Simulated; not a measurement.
# KCo2As2 (I4/mmm): electron–phonon coupling and resistivity, part 2 of 3

How good a conductor is KCo2As2 (I4/mmm) when only phonons scatter, and how much computing does the answer need?

DFT PBEsol, scalar-relativistic, plane waves, PAW.

So far. Step 2 (Relaxing cell and atoms): The largest force is now 0.0023 eV/Å and the largest stress component 0.024 GPa. Step 3 (Relaxing tightly for phonons): The largest force is now 3.3e-4 eV/Å and the largest stress component 4.1e-4 GPa, small enough for phonons. The relaxed cell has a = 3.714, c = 13.488 Å (conventional setting).

## Step 4: Coupling and resistivity: q 4×4×4, k 12×12×12, scattering 16×16×16

Phonons, couplings and the Boltzmann equation in one run.

Input file input.yaml:

```yaml
crystal:
  lattice:
    - [-1.8568064307, 1.8568064307, 6.7438838371]
    - [1.8568064307, -1.8568064307, 6.7438838371]
    - [1.8568064307, 1.8568064307, -6.7438838371]
  atoms:
    - { symbol: K, position: [0.0, 0.0, 0.0] }
    - { symbol: Co, position: [0.75, 0.25, 0.5] }
    - { symbol: Co, position: [0.25, 0.75, 0.5] }
    - { symbol: As, position: [0.3482999068, 0.3482999068, 0.0] }
    - { symbol: As, position: [0.6517000932, 0.6517000932, 0.0] }
kpoints:
  mp_grid: { grid: [12, 12, 12] }
hamiltonian:
  xc: pbesol
scf:
  occupations: { method: methfessel_paxton, width: 0.2 }
output:
  eigenvalues: true
phonons:
  method: dfpt
  qmesh: [4, 4, 4]
  temperatures: { t_max: 1000, t_step: 50 }
  qpath:
    path:
      - [0.0, 0.0, 0.0]
      - [0.0, 0.0, 0.5]
      - [0.25, 0.25, 0.25]
      - [0.0, 0.5, 0.0]
      - [0.0, 0.0, 0.0]
      - [0.5, 0.5, -0.5]
    npoints: 6
  electrical_resistivity:
    mesh: [16, 16, 16]
    temperatures: [20.0, 50.0, 80.0, 100.0, 150.0, 200.0, 273.0, 300.0, 400.0, 500.0, 600.0, 800.0]
  superconductivity: { mesh: [16, 16, 16] }
```

The run is started by

```console
$ dft run input.yaml --threads 16 --pin off --max-ram 61440MiB --backend cuda --events-out ev --progress --plain --runs-dir out
```

Numbers of over 12 decimals in the logs are rounded to 6 here.

The log of the run:

```text
[...]
Crystal: 5 atoms, lattice volume = 93.004 Å³
Basis set: ecut = 420 eV, 1811 PW (Γ), exchange–correlation on 100×100×100 points (8 copies of the dense FFT grid, shifted against one another)
Bands: 44, of which v1, the nominal top of the filled ones, is band 37 counted from 1 (36 counted from 0)
Symmetry: 16 space group operations
k-points: 163 of 1728
[...]
SCF iter   1: F=—  HF=-21330.138913 eV  |F-HF|=—  |Δ(HF+E_count)|=         —  Δρ=1.67e-2  dr2=1.72e-1  ethr=1.77e-3  ⟨swp⟩=7.0  Hψ=26274  notcnv=0
[...]
SCF iter   2: F=—  HF=-21330.178771 eV  |F-HF|=—  |Δ(HF+E_count)|=   3.99e-2  S|Δr|=    0.00e0  Δρ=2.73e-2  dr2=3.98e-1  ethr=2.35e-4  ⟨swp⟩=2.0  Hψ=15623  notcnv=0  defer=20  recentre
[...]
SCF iter  10: F=-21330.119572 eV  HF=-21330.119572 eV  |F-HF|=3.64e-12  |Δ(HF+E_count)|=  4.00e-11  S|Δr|=    0.00e0  Δρ=8.11e-8  dr2=4.25e-12  ethr=1.00e-12  ⟨swp⟩=5.6  Hψ=35274  notcnv=0
SCF 1 converged in 10 iterations: F = -21330.119572 eV  dr2 = 4.25e-12
[...]
phonons: the bands overlap, so this run is a metal and interpolates without the dipole-dipole term. If the crystal is really an insulator or semiconductor, its LO-TO splitting is missing
[...]
NSCF: frozen V_eff on 163 k-points, pencils in batches of 32, up to order 176
[...]
NSCF: frozen V_eff on 163 k-points
[...]
DFPT response loops at q = (0, 0, 0) (fractional): preconditioner auto → Kerker (q_TF=auto, 2.620 Å⁻¹) (partly filled bands, converged f_vac=0.047); β = 1.00, the filter's whole step (`scf.mixing.beta` (0.50) is not read by the response loops under this deck's `scf.mixing.preconditioner`; to damp them name `kerker` or `kerker_dos`, under which they read `scf.mixing.beta`, and type it under 1.00, their step now; both keys bind the ground state too); Anderson in place of MSR1; while a model of the screening serves, it and β = 1 on shorter waves in the place of filter and β
[...]
SCF 2 converged in 10 iterations: F = -21330.119572 eV  dr2 = 4.20e-12
[...]
SCF converged after 10 iterations
[...]
Hall coefficient in a weak field at 50 K (a third of the trace): -4.321e-10 m³/C (as a tensor it moves by 8.8 % between the two finest meshes); by each state's relaxation time: -4.290e-10 m³/C; by a constant relaxation time: -3.614e-10 m³/C
  mean free path at 80 K (of a tensor a third of its trace): 69.5 nm by what each carries, 60.6 by the Fermi surface alone
[...]
the resistivity times a path that all electrons share, by the Fermi surface of the deck's mesh alone (a third of the trace): 3.709e-15 Ω·m²
  not converged in the mesh (λ; λ_tr; the resistivity at 20 K by 16.57 %; the resistivity at 50 K by 9.52 %; the resistivity at 80 K by 8.80 %; the resistivity at 100 K by 8.60 %; the resistivity at 150 K by 8.25 %; the resistivity at 200 K by 7.86 %; the resistivity at 273 K by 7.26 %; the resistivity at 300 K by 7.06 %; the resistivity at 400 K by 6.42 %; the resistivity at 500 K by 5.99 %; the resistivity at 600 K [...]
  vibrations of 64 cells: unjudged by the run; compare a larger repeat
  the changes of the potential over all sites missed a rigid shift's by 0.00 % (the site terms' by 0.04 %)
  at the force constants' own smearing the fine mesh and the k-points of their solves give squared frequencies that differ by 2.0 % of the larger at the most, at (-0.5, -0.5, -0.5)
--- Superconductivity: potentials and phonons of a 4×4×4 supercell ---
           mesh         λ    ħω_log (meV)  μ* declared at (meV)
       16×16×16    0.2219          16.356               20.079
          8×8×8    0.2075          16.928               20.363
          4×4×4    0.1647          17.796               20.947
  λ by the species' shares of the modes' patterns: K 0.0429, Co 0.0682, As 0.1107
  with the Fermi level up to 41.3 meV (the hardest mode) off, states and modes as they are: density of states 0.8631 to 1.0328 /eV of one spin and cell, λ 0.2030 to 0.2381
  transition temperature on the deck's mesh (K), isotropic and anisotropic, restricted to the Fermi surface (FSR) and over the full bandwidth (FBW), and the last with the density of states resolved in a narrower window:
        μ*   McMillan   Allen–Dynes      iso. FSR      iso. FBW    aniso. FSR    aniso. FBW  narrow window
      0.08      0.010         0.010    none_found    none_found    none_found    none_found     none_found
      0.10      0.001         0.001    none_found    none_found    none_found    none_found     none_found
      0.12      0.000         0.000    none_found    none_found    none_found    none_found     none_found
      0.13      0.000         0.000    none_found    none_found    none_found    none_found     none_found
      0.14      0.000         0.000    none_found    none_found    none_found    none_found     none_found
      0.16      0.000         0.000    none_found    none_found    none_found    none_found     none_found
      0.20          -             -    none_found    none_found    none_found    none_found     none_found
  none_found: no transition down to 0.1 K
  isotope coefficients −∂ln Tc/∂ln M under μ* = 0.13, the force constants as they are, of the isotropic transitions restricted to the Fermi surface and over the full bandwidth: K - and -, Co - and -, As - and -
  not converged in the mesh (λ): between neighbouring meshes, the two finest first, λ moves by 6.48 % and 20.63 % and the anisotropic transition temperature over the full bandwidth at μ* = 0.13 by nothing (neither mesh has one) and nothing (neither mesh has one); converged means that the two finest part by at most 2.00 % and 5.00 %
  vibrations of 64 cells: unjudged by the run; compare a larger repeat
[...]
```

It took 4.2 min on 1 × NVIDIA GB200 with 16 threads of Arm Neoverse V2, shared host; peak memory 18 GiB; 21 min of CPU time.

In the SCF lines HF is the Harris–Foulkes energy and dr2 the Hartree energy of the density residual, in eV; the loop may stop once dr2 is under the threshold and the program's other checks hold. Hψ counts applications of the Hamiltonian.

This step gave:

- zero-point energy: 0.1780 eV/cell
- share of imaginary modes in the plain interpolation between solved wavevectors: 0
- highest frequency, solved or plainly interpolated: 332.4 cm⁻¹
- mean sound speed: 2.682 km/s
- Debye temperature elastic: 301 K
- Debye temperature (second moment): 391 K
- resistivity at 300 K: 38.7 μΩ cm, mean of the axes
- coupling constant λ: 0.2219
- density of states at the Fermi level: 0.9719 states/eV a spin and cell
- log mean phonon energy ħω_log: 16.36 meV
- transport coupling constant λ_tr: 0.219, 0.219, 0.235 (xx, yy, zz)
- Drude plasma energy: 3.664, 3.664, 1.825 eV (xx, yy, zz)
- resistivity times mean free path: 15.96, 15.96, 79.35 × 10⁻¹⁶ Ω m² (xx, yy, zz)
- second-moment phonon energy ħω₂: 20.08 meV

The Eliashberg function α²F has structure finer than the step of the table below, so its rows give means over 1 meV, whole bins alone (the curve runs from 0.161 to 41.1 meV). Peaks (meV: height): α²F 11.1: 0.152, 15.0: 0.110, 17.3: 0.175, 18.2: 0.256, 26.3: 0.0891, 28.9: 0.107, 35.3: 0.104; α²F tr 11.1: 0.167, 17.3: 0.263, 18.9: 0.222, 26.3: 0.103, 28.9: 0.078, 35.3: 0.0932, 37.9: 0.0676.

The Eliashberg function α²F by phonon energy; means over each step:

```csv
phonon energy (meV),α²F,α²F tr
1,2.6e-5,2.4e-6
2,5.3e-4,1.8e-4
3,0.00160,6.7e-4
4,0.00317,0.00157
5,0.00560,0.00279
6,0.00787,0.00481
7,0.0103,0.00822
8,0.0137,0.0143
9,0.0233,0.0276
10,0.0596,0.0695
11,0.120,0.129
12,0.0618,0.0528
13,0.0350,0.0315
14,0.0733,0.0852
15,0.105,0.119
16,0.0857,0.101
17,0.128,0.181
18,0.192,0.179
19,0.176,0.140
20,0.0444,0.0209
21,0.0305,0.0197
22,0.0274,0.0216
23,0.0313,0.0302
24,0.0431,0.0498
25,0.0541,0.0667
26,0.0730,0.0846
27,0.0283,0.0280
28,0.0544,0.0410
29,0.0707,0.0578
30,0.0284,0.0271
31,0.0166,0.0237
32,0.0177,0.0255
33,0.0149,0.0191
34,0.0339,0.0311
35,0.0832,0.0769
36,0.0623,0.0571
37,0.0471,0.0490
38,0.0481,0.0625
39,0.0424,0.0562
40,0.0453,0.0422
```

Resistivity, by row:

```csv
T (K),ρ_xx (μΩ cm),ρ_yy,ρ_zz,"ρ by Ziman's lowest order, mean","ρ by relaxation times, mean",within 2 % of the coarser mesh
20,0.02171,0.02171,0.1708,0.123,0.07812,no
50,0.8562,0.8562,4.337,2.518,2.081,no
80,2.669,2.669,12.74,6.701,6.199,no
100,4.061,4.061,19.05,9.759,9.306,no
150,7.644,7.644,35.01,17.49,17.18,no
200,11.15,11.15,50.48,25.08,24.81,no
273,16.09,16.09,72.34,35.98,35.58,no
300,17.89,17.89,80.33,40.02,39.5,no
400,24.46,24.46,109.9,55.43,53.99,no
500,30.98,30.98,140.2,71.93,68.62,no
600,37.48,37.48,171.5,90.06,83.57,no
800,50.44,50.44,238,131.6,114.7,no
```

By its own test the run is not converged in the mesh. λ = 0.222 and 38.7 μΩ cm at 300 K. The run's own test puts 7 % between its two finest meshes on the component of the resistivity at 300 K that moves most, so it is not converged.

[end of part 2 of 3]

[Logs are printed without paths, hosts, clocks, repeated set-up lines and the standing remarks that a program may print on its own settings, such as how far it seeks lower states.]

[Hosts, paths, dates, database ids (printed as entryN), source tags and the programs' standing remarks are cut or masked in the printed files.]
